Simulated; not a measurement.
## Nb2COS MXene bilayer (like faces together) in a perpendicular field

Wanted: the out-of-plane response of the Nb2COS MXene bilayer (like faces together). A positive field points along +c.

Main program and level: unnamed code; plane-wave DFT, PBE-D3(BJ), built-in PAW, in the first sound run; inputs show where later runs differ.

## 1. The structure

The cell holds 10 atoms: 2 S, 4 Nb, 2 C and 2 O. Its edges and angles: a = 3.151 Å, b = 3.151 Å, c = 58.217 Å, α = 90.0°, β = 90.0°, γ = 120.0°. Regions: layer 1: Nb2COS MXene, 5 atoms (1 S, 2 Nb, 1 C and 1 O); layer 2: Nb2COS MXene, 5 atoms (1 S, 2 Nb, 1 C and 1 O). Vacuum lies along c.

## 2. Relaxation

The starting cell is a guess, so the in-plane lattice and the atoms are relaxed first, with the slab cut off from its images along the normal.

Input file input.yaml:

```yaml
crystal:
  lattice:
    - [3.150576, 0.0, 0.0]
    - [-1.575288, 2.7284788526, 0.0]
    - [0.0, 0.0, 58.2173905194]
  atoms:
    - { symbol: S, position: [0.3333333333, 0.6666666667, 0.3830470552] }
    - { symbol: Nb, position: [0.6666666667, 0.3333333333, 0.4131532237] }
    - { symbol: C, position: [0.0, 0.0, 0.4345065228] }
    - { symbol: Nb, position: [0.3333333333, 0.6666666667, 0.4558598218] }
    - { symbol: O, position: [0.6666666667, 0.3333333333, 0.4750933529] }
    - { symbol: S, position: [0.6666666667, 0.3333333333, 0.6169529448] }
    - { symbol: Nb, position: [0.0, 0.0, 0.5868467763] }
    - { symbol: C, position: [0.3333333333, 0.6666666667, 0.5654934772] }
    - { symbol: Nb, position: [0.6666666667, 0.3333333333, 0.5441401782] }
    - { symbol: O, position: [0.0, 0.0, 0.5249066471] }
  periodic: [true, true, false]
kpoints:
  mp_grid: { grid: [12, 12, 1] }
hamiltonian:
  xc: pbe
  dispersion: d3bj
scf:
  occupations: { method: fermi_dirac, width: 0.05 }
  convergence: { dr2_threshold: 1.0e-09 }
relax:
  f_tol: 0.004
  max_steps: 90
  cell: {}
output:
  write_potential: true
  write_density: true
  volumetric_format: npy
```

Launch:

```
$ dft run input.yaml --threads 4 --pin off --max-ram 6144MiB --backend cpu --events-out ev --progress --plain --runs-dir out
```

Numbers of over 12 decimals in the logs are rounded to 6 here.

What it wrote:

```text
Warning: relax.cell: scf.convergence.dr2_threshold = 1e-9 eV is looser than the 1.79281789457e-10 eV advised for a relaxation that steers and ends on the stress (1e-10 eV for each atom of the cell: 10, times the square of relax.cell.stress_2d_tol = 0.05 N/m over 23.6 Å (the atoms' height at the walk's start and 5 Å past either face), 2.117e-2 GPa, over a crystal's default 0.05). What an SCF threshold leaves in a stress goes as its square root, and in the free energy as the threshold itself, and one threshold admits the most on a small cell: [figures from the program's tests cut] Set scf.convergence.dr2_threshold to 1.79281789457e-10 eV or tighter. [rest of the remark cut]
Engine: dft, x86_64-unknown-linux-gnu
Pseudopotentials: kind: paw
Pseudopotential: S, paw, valence charge 6, recommended cutoff 420 eV (normal), S.paw
Pseudopotential: Nb, paw, valence charge 13, recommended cutoff 420 eV (normal), Nb.paw
Pseudopotential: C, paw, valence charge 4, recommended cutoff 420 eV (normal), C.paw
Pseudopotential: O, paw, valence charge 6, recommended cutoff 420 eV (normal), O.paw
Functional definition: PBE
  parameter kappa = 0.804
  parameter beta = 0.066725
  exchange = pbe_x(kappa = kappa, mu = beta*pi^2/3)
  correlation = pbe_c(beta = beta)
Crystal: 10 atoms, lattice volume = 500.453 Å³
Basis set: ecut = 420 eV, 9675 PW (Γ), exchange–correlation on 48×48×800 points (8 copies of the dense FFT grid, shifted against one another)
Bands: 52, of which v1, the nominal top of the filled ones, is band 42 counted from 1 (41 counted from 0)
Symmetry: 6 space group operations
Space group: P3m1 (ITA 156), of the structure as read, at distance tolerance 7.9e-5 Å
k-points: 19 of 144 (time reversal used)
Non-local potential: S, projectors of the file, l = 0: 2, l = 1: 2, l = 2: 2
Non-local potential: Nb, projectors of the file, l = 0: 3, l = 1: 2, l = 2: 2, l = 3: 1
Non-local potential: C, projectors of the file, l = 0: 2, l = 1: 2, l = 2: 1
Non-local potential: O, projectors of the file, l = 0: 2, l = 1: 2, l = 2: 1
PAW form: soft (Blöchl's): semilocal exchange-correlation on the pseudo side does not see the compensation charge
PAW one-centre angular grid: S, 110 points (default); XC on 64 Gauss nodes
PAW one-centre angular grid: Nb, 590 points (default); XC on 64 Gauss nodes
PAW one-centre angular grid: C, 110 points (default); XC on 64 Gauss nodes
PAW one-centre angular grid: O, 110 points (default); XC on 64 Gauss nodes
Initial density: superposition of atomic densities (neutral atoms: chi_scale 0, normalization atom), corrected by the library's trained network
Initial wavefunctions: pseudopotential atomic-orbital guess
Functional: x = pbe(κ = 0.804, μ = 0.219515), c = pbe(β = 0.066725)
SCF iter   1: F=—  HF=-21660.896935 eV  |F-HF|=—  |Δ(HF+E_count)|=         —  Δρ=3.49e-3  dr2=1.04e0  ethr=1.77e-3  ⟨swp⟩=11.8  Hψ=6343  notcnv=0  defer=6
preconditioner: auto → LDOS  [metal: Δε(μ)=0.034 eV  Ē_g=8.162 eV  σ=0.050 eV  W_gap=0.17  n_scr=36 (ndim 8)  ℏωp=12.0 eV  f_vac=0.705  D(μ)=3.64/eV (n_scr^D=20)  β→1.0]
SCF iter   2: F=—  HF=-21660.886385 eV  |F-HF|=—  |Δ(HF+E_count)|=   1.06e-2  Δρ=1.15e-3  dr2=3.54e-2  ethr=1.23e-3  ⟨swp⟩=1.7  Hψ=1193  notcnv=0  defer=15
SCF iter   3: F=—  HF=-21660.888088 eV  |F-HF|=—  |Δ(HF+E_count)|=   1.70e-3  Δρ=5.11e-4  dr2=1.38e-3  ethr=4.21e-5  ⟨swp⟩=3.8  Hψ=2414  notcnv=0  defer=41
SCF iter   4: F=—  HF=-21660.888028 eV  |F-HF|=—  |Δ(HF+E_count)|=   5.99e-5  Δρ=3.56e-4  dr2=9.47e-4  ethr=1.64e-6  ⟨swp⟩=3.9  Hψ=2490  notcnv=0  defer=40
SCF iter   5: F=—  HF=-21660.887872 eV  |F-HF|=—  |Δ(HF+E_count)|=   1.56e-4  Δρ=6.14e-5  dr2=2.24e-5  ethr=1.13e-6  ⟨swp⟩=2.5  Hψ=1582  notcnv=0  defer=40
SCF iter   6: F=—  HF=-21660.887844 eV  |F-HF|=—  |Δ(HF+E_count)|=   2.77e-5  Δρ=1.94e-5  dr2=4.99e-6  ethr=2.67e-8  ⟨swp⟩=3.7  Hψ=2461  notcnv=0  defer=40
SCF iter   7: F=—  HF=-21660.887410 eV  |F-HF|=—  |Δ(HF+E_count)|=   4.34e-4  Δρ=6.06e-6  dr2=3.69e-7  ethr=5.94e-9  ⟨swp⟩=3.3  Hψ=1816  notcnv=0  defer=39
SCF iter   8: F=—  HF=-21660.887411 eV  |F-HF|=—  |Δ(HF+E_count)|=   1.21e-7  Δρ=2.32e-6  dr2=2.45e-8  ethr=4.40e-10  ⟨swp⟩=3.2  Hψ=2083  notcnv=0  defer=38
SCF iter   9: F=—  HF=-21660.887411 eV  |F-HF|=—  |Δ(HF+E_count)|=   1.34e-8  Δρ=1.28e-6  dr2=6.84e-9  ethr=2.92e-11  ⟨swp⟩=3.6  Hψ=2440  notcnv=0  defer=38
SCF iter  10: F=-21660.887411 eV  HF=-21660.887411 eV  |F-HF|=5.24e-10  |Δ(HF+E_count)|=   1.11e-8  Δρ=2.52e-7  dr2=3.74e-10  ethr=1.19e-12  ⟨swp⟩=11.1  Hψ=9209  notcnv=0
SCF 1 converged in 10 iterations: F = -21660.887411 eV  dr2 = 3.74e-10
  greatest PAW one-centre occupation: 0.998 electrons in one spin orbital (limit 2), on the Nb atom at site 8 (counted from 0), in its partial waves of l = 0
relax step   1: F+E_penalty+E_count = -21660.88741053 eV  Δ(F+E_penalty+E_count) = +0.000e0 eV  max|allowed force component| = 9.340e-1 eV/Å  Δτ_max = 0.0000 Å  P = -1.386 N/m  Ω = 500.453 Å³  fix = [c, alpha, beta]  reactions: c -0.000 N/m  (10 SCF iters, accepted)
Crystal: 10 atoms, lattice volume = 514.225 Å³
Basis set: ecut = 420 eV, 10155 PW (Γ), exchange–correlation on 48×48×800 points (8 copies of the dense FFT grid, shifted against one another)
Initial density: handed on by an earlier stage of this run
Initial wavefunctions: those handed on with the density
iter 1 solved again at ethr=3.04e-4 eV; its pass at ethr=3.10e-3 eV (dr2=2.55e-1 eV) is discarded
SCF iter   1: F=—  HF=-21661.043950 eV  |F-HF|=—  |Δ(HF+E_count)|=         —  Δρ=6.61e-3  dr2=2.67e-1  ethr=3.04e-4  ⟨swp⟩=3.3  Hψ=7521  notcnv=0
preconditioner: auto → LDOS  [metal: Δε(μ)=0.026 eV  Ē_g=8.223 eV  σ=0.050 eV  W_gap=0.13  n_scr=36 (ndim 8)  ℏωp=11.8 eV  f_vac=0.716  D(μ)=4.77/eV (n_scr^D=22)  β→1.0]
SCF iter   2: F=—  HF=-21660.999668 eV  |F-HF|=—  |Δ(HF+E_count)|=   4.43e-2  Δρ=3.67e-3  dr2=1.40e-1  ethr=3.04e-4  ⟨swp⟩=4.2  Hψ=2392  notcnv=0
SCF iter   3: F=—  HF=-21660.973254 eV  |F-HF|=—  |Δ(HF+E_count)|=   2.64e-2  Δρ=7.76e-4  dr2=8.22e-3  ethr=1.67e-4  ⟨swp⟩=3.2  Hψ=2308  notcnv=0
SCF iter   4: F=—  HF=-21660.972233 eV  |F-HF|=—  |Δ(HF+E_count)|=   1.02e-3  Δρ=2.37e-4  dr2=1.29e-3  ethr=9.79e-6  ⟨swp⟩=3.4  Hψ=2107  notcnv=0
SCF iter   5: F=—  HF=-21660.972223 eV  |F-HF|=—  |Δ(HF+E_count)|=   9.67e-6  Δρ=1.03e-4  dr2=3.65e-4  ethr=1.53e-6  ⟨swp⟩=2.9  Hψ=1908  notcnv=0
SCF iter   6: F=—  HF=-21660.972218 eV  |F-HF|=—  |Δ(HF+E_count)|=   5.07e-6  Δρ=2.91e-5  dr2=3.10e-5  ethr=4.35e-7  ⟨swp⟩=2.1  Hψ=1421  notcnv=0
SCF iter   7: F=—  HF=-21660.972188 eV  |F-HF|=—  |Δ(HF+E_count)|=   3.06e-5  Δρ=1.86e-5  dr2=2.50e-6  ethr=3.69e-8  ⟨swp⟩=3.3  Hψ=2167  notcnv=0
[...]
relax step   4: F+E_penalty+E_count = -21661.10674851 eV  Δ(F+E_penalty+E_count) = -2.845e-2 eV  max|allowed force component| = 1.941e-1 eV/Å  Δτ_max = 0.1950 Å  P = +0.286 N/m  Ω = 506.601 Å³  energy of the carried Pulay correction = -2.719e-3 eV  fix = [c, alpha, beta]  reactions: c +0.000 N/m  (10 SCF iters, accepted)
[...]
relax step   5: F+E_penalty+E_count = -21661.11122470 eV  Δ(F+E_penalty+E_count) = -4.476e-3 eV  max|allowed force component| = 2.799e-2 eV/Å  Δτ_max = 0.0244 Å  P = -0.077 N/m  Ω = 508.542 Å³  energy of the carried Pulay correction = -3.570e-3 eV  fix = [c, alpha, beta]  reactions: c -0.000 N/m  (9 SCF iters, accepted)
[...]
relax step   6: F+E_penalty+E_count = -21661.11129218 eV  Δ(F+E_penalty+E_count) = -6.748e-5 eV  max|allowed force component| = 8.524e-3 eV/Å  Δτ_max = 0.0036 Å  P = +0.024 N/m  Ω = 508.542 Å³  energy of the carried Pulay correction = -3.570e-3 eV  fix = [c, alpha, beta]  reactions: c +0.000 N/m  (8 SCF iters, accepted)
[...]
relax step   7: F+E_penalty+E_count = -21661.11128389 eV  Δ(F+E_penalty+E_count) = +8.294e-6 eV  max|allowed force component| = 1.927e-3 eV/Å  Δτ_max = 0.0024 Å  P = -0.010 N/m  Ω = 508.584 Å³  energy of the carried Pulay correction = -3.589e-3 eV  fix = [c, alpha, beta]  reactions: c -0.000 N/m  (7 SCF iters, accepted)
[...]
relax step   8: F+E_penalty+E_count = -21661.11522063 eV  Δ(F+E_penalty+E_count) = -3.937e-3 eV  max|allowed force component| = 1.916e-3 eV/Å  Δτ_max = 0.0000 Å  P = +0.066 N/m  Ω = 508.584 Å³  fix = [c, alpha, beta]  reactions: c +0.000 N/m  stress off target by 6.58e-2 N/m on what of the cell is left free  SCF on the basis re-selected at this cell (its energy is not comparable with the rows above)  (5 SCF iters)
[...]
relax step   9: F+E_penalty+E_count = -21661.11516411 eV  Δ(F+E_penalty+E_count) = +5.653e-5 eV  max|allowed force component| = 1.903e-3 eV/Å  Δτ_max = 0.0006 Å  P = -0.022 N/m  Ω = 508.726 Å³  energy of the carried Pulay correction = -6.080e-5 eV  fix = [c, alpha, beta]  reactions: c -0.000 N/m  (6 SCF iters, accepted)
iter 1 solved again at ethr=1.25e-7 eV; its pass at ethr=3.10e-3 eV (dr2=1.05e-4 eV) is discarded
SCF iter   1: F=—  HF=-21661.115705 eV  |F-HF|=—  |Δ(HF+E_count)|=         —  Δρ=4.60e-6  dr2=5.87e-9  ethr=1.25e-7  ⟨swp⟩=7.7  Hψ=12160  notcnv=0
eigensolver tolerance schedule: the retry pair's looser diagonalisation over-reported the residual by 17918.17 of it (diagonalisation noise at 2.63 of the residual, at the tolerance the schedule requests for it); recorded, not acted on — ethr = c·dr2/N_el stays at c = 1.0e-1
SCF iter   2: F=—  HF=-21661.115232 eV  |F-HF|=—  |Δ(HF+E_count)|=   4.72e-4  Δρ=8.88e-7  dr2=6.54e-9  ethr=6.99e-12  ⟨swp⟩=6.7  Hψ=4619  notcnv=0
SCF iter   3: F=-21661.115232 eV  HF=-21661.115232 eV  |F-HF|=6.37e-10  |Δ(HF+E_count)|=   3.27e-9  Δρ=2.59e-7  dr2=3.92e-10  ethr=1.19e-12  ⟨swp⟩=16.6  Hψ=10354  notcnv=0
SCF 10 converged in 3 iterations: F = -21661.115232 eV  dr2 = 3.92e-10
relax step  10: F+E_penalty+E_count = -21661.11523239 eV  Δ(F+E_penalty+E_count) = -6.828e-5 eV  max|allowed force component| = 1.896e-3 eV/Å  Δτ_max = 0.0000 Å  P = -0.021 N/m  Ω = 508.726 Å³  fix = [c, alpha, beta]  reactions: c -0.000 N/m  stress off target by 2.10e-2 N/m on what of the cell is left free  SCF on the basis re-selected at this cell (its energy is not comparable with the rows above)  (3 SCF iters)
basis re-selected at this cell: Δ(F+E_penalty+E_count) = -6.828e-5 eV, ΔP = +0.001 N/m vs the last step (what re-selecting the basis moved, of the pressure what is left beyond the Pulay correction that the steps carried, after the strain that the cell walked since its last selection, with what the two solves' SCF thresholds leave and, on support functions, any second-order correction that the steps lacked; it is no m [...]
WARN: The output density's exchange-correlation potential varies sharply where the density is thin. Do not read a vacuum level from v_tot or v_xc, or from such a field of the output density. On a cell that repeats whose density bears no net charge and no dipole along the vacuum's axis use v_es (v_loc + v_h of the components); under efield.dipole_correction with no amplitude use v_es + v_field, which holds any externa [...]
SCF converged after 3 iterations
Free energy (F): -21661.115232 eV
Harris-Foulkes:  -21661.115232 eV  (|F-HF|=6.37e-10)
Internal energy: -21661.080844 eV  (E = F + TS)
E sigma→0 (E₀):  -21661.098038 eV
Entropy (-TS):   -0.034389 eV (-3.439 meV/atom)
Fermi energy:    -5.469977 eV
--- Per-component energies (eV) ---
  E_band       = -2004.444156
  E_kinetic    = 2324.324078
  E_local      = -736401.224873  (includes V_loc(G=0)·N_el)
  E_nonlocal   = 675.034933
  E_hartree    = 366628.405383
  E_xc         = -1145.336823
  E_vxc        = -1341.131086  (∫ρ·V_xc dr)
  E_paw        = -14003.873639  (= ΣΔE_a)
  E_vpaw       = -518.258902  (= ΣTr[D̂ρ^β])
  E_aug_tail   = 0.004924  (compensation charges beyond the density's cutoff)
  E_ewald      = 360265.144521
  E_disp       = -3.559348  (pairwise vdW)
  E_smearing   = -0.034389  (= −TS)
  E_closure    = -0.000000  (closes the sum)
  Σ components = -21661.115232   (vs F -21661.115232, Δ=0.00e0)
--- Forces (eV/Å), atoms counted from 1 ---
  atom   1  S     -0.00000000     0.00000000     0.00052633
  atom   2  Nb    -0.00000000    -0.00000000     0.00068241
  atom   3  C      0.00000000     0.00000000     0.00071167
  atom   4  Nb    -0.00000000    -0.00000000    -0.00189638
  atom   5  O      0.00000000    -0.00000000     0.00015489
  atom   6  S     -0.00000000     0.00000000    -0.00051155
  atom   7  Nb    -0.00000000    -0.00000000    -0.00059654
  atom   8  C      0.00000000     0.00000000    -0.00076835
  atom   9  Nb     0.00000000    -0.00000000     0.00164325
  atom  10  O      0.00000000    -0.00000000     0.00005449
  max |Σ_I F_I| component: 2.19e-7 eV/Å
--- 2D stress c σ (N/m, compression-positive) ---
       -0.021002       0.000000      -0.000000
        0.000000      -0.021002       0.000000
       -0.000000       0.000000      -0.000000
  P = ½ c Tr σ = -0.0210 N/m
--- Band table (eV; the first three rows and the last of 19) ---
  k-point 0: bands = [... 38 lower, -6.2288, -6.2288, -5.9056, -5.9056, -5.8883, -5.8883, -5.6762, -5.5503, ... 6 higher]
  k-point 1: bands = [... 38 lower, -6.6923, -6.6717, -6.0382, -6.0184, -5.4583, -5.4294, -5.1968, -5.0841, ... 6 higher]
  k-point 2: bands = [... 38 lower, -7.0320, -7.0206, -6.4742, -6.4578, -5.1049, -5.0736, -4.6763, -4.6018, ... 6 higher]
  k-point 18: bands = [... 38 lower, -8.8130, -8.8049, -4.9736, -4.9579, -4.7541, -4.7419, -4.0685, -4.0581, ... 6 higher]
  the weakly bound empty levels are not read free of the cell's end (no_gap_told)
--- Relaxed structure (8 steps of the walk, 8 accepted, 2 SCFs on fresh bases) ---
  F+E_penalty+E_count = -21661.11523239 eV   max|allowed force component| = 1.896e-3 eV/Å   (the final SCF, on the basis selected at the relaxed cell)
  cell:  # Å, volume = 508.7258 Å³
    - [3.176510, 0.0, 0]
    - [-1.588255, 2.750938, 0]
    - [0, 0, 58.2173905194]
  atoms:
    - { symbol: S, position: [0.333333, 0.666667, 0.391377] }
    - { symbol: Nb, position: [0.666667, 0.333333, 0.419994] }
    - { symbol: C, position: [-1.5169208155992363e-17, -1.7015740014172506e-17, 0.441078] }
    - { symbol: Nb, position: [0.333333, 0.666667, 0.462174] }
    - { symbol: O, position: [0.666667, 0.333333, 0.480107] }
    - { symbol: S, position: [0.666667, 0.333333, 0.608613] }
    - { symbol: Nb, position: [-2.0463216330165242e-17, -2.7603756362518272e-17, 0.580009] }
    - { symbol: C, position: [0.333333, 0.666667, 0.558882] }
    - { symbol: Nb, position: [0.666667, 0.333333, 0.537722] }
    - { symbol: O, position: [-1.968339147627823e-17, -2.604410665474429e-17, 0.520044] }
```

The job ended after 1.7 min (4 threads of Intel Xeon Platinum 8488C (Sapphire Rapids), shared host; peak memory 1.2 GiB).

Step by step:

```tsv
step	energy less that of the first step (eV)	largest force component (eV/Å)	volume (Å³)
1	0.0000	0.9340	500.45
2	-0.0843	0.4016	514.23
3	-0.1909	0.0620	507.37
4	-0.2193	0.1941	506.60
5	-0.2238	0.0280	508.54
6	-0.2239	0.0085	508.54
7	-0.2239	0.0019	508.58
8*	-0.2278	0.0019	508.58
9	-0.2278	0.0019	508.73
10*	-0.2278	0.0019	508.73
```

Relaxation steps marked * repeat the geometry before them on a plane-wave basis chosen anew for their cell, so energy and pressure can jump there.

The run keeps the 6 symmetry operations that it works with, so distortions that break them were not tested.

```tsv
cell as run	before	after	change
a (Å)	3.151	3.177	+0.8 %
b (Å)	3.151	3.177	+0.8 %
```

The atoms that moved most (Å, along periodic axes as changes of fractional coordinates times the final cell, across vacuum about the mean position):

```tsv
atom	dx	dy	dz	length
S6	0.000	0.000	-0.486	0.486
S1	0.000	0.000	0.485	0.485
Nb2	0.000	0.000	0.398	0.398
Nb7	0.000	0.000	-0.398	0.398
C8	0.000	0.000	-0.385	0.385
C3	0.000	0.000	0.383	0.383
Nb9	0.000	0.000	-0.374	0.374
Nb4	0.000	0.000	0.368	0.368
```

Numbers from this step:

```
energy at zero smearing : -21661.0980 eV
```

The lattice constant a goes from 3.151 to 3.177 Å.

(Part 1 of 3 ends here.)

[Logs are printed without paths, hosts, clocks, repeated set-up lines and the standing remarks that a program may print on its own settings, such as how far it seeks lower states.]

[Hosts, paths, dates, database ids (printed as entryN), source tags and the programs' standing remarks are cut or masked in the printed files.]

[Maps of the electrostatic potential energy from the program leave out the sawtooth potential of an applied field or a dipole correction, so their vacuum need not be flat; planar profiles and work functions include it.]
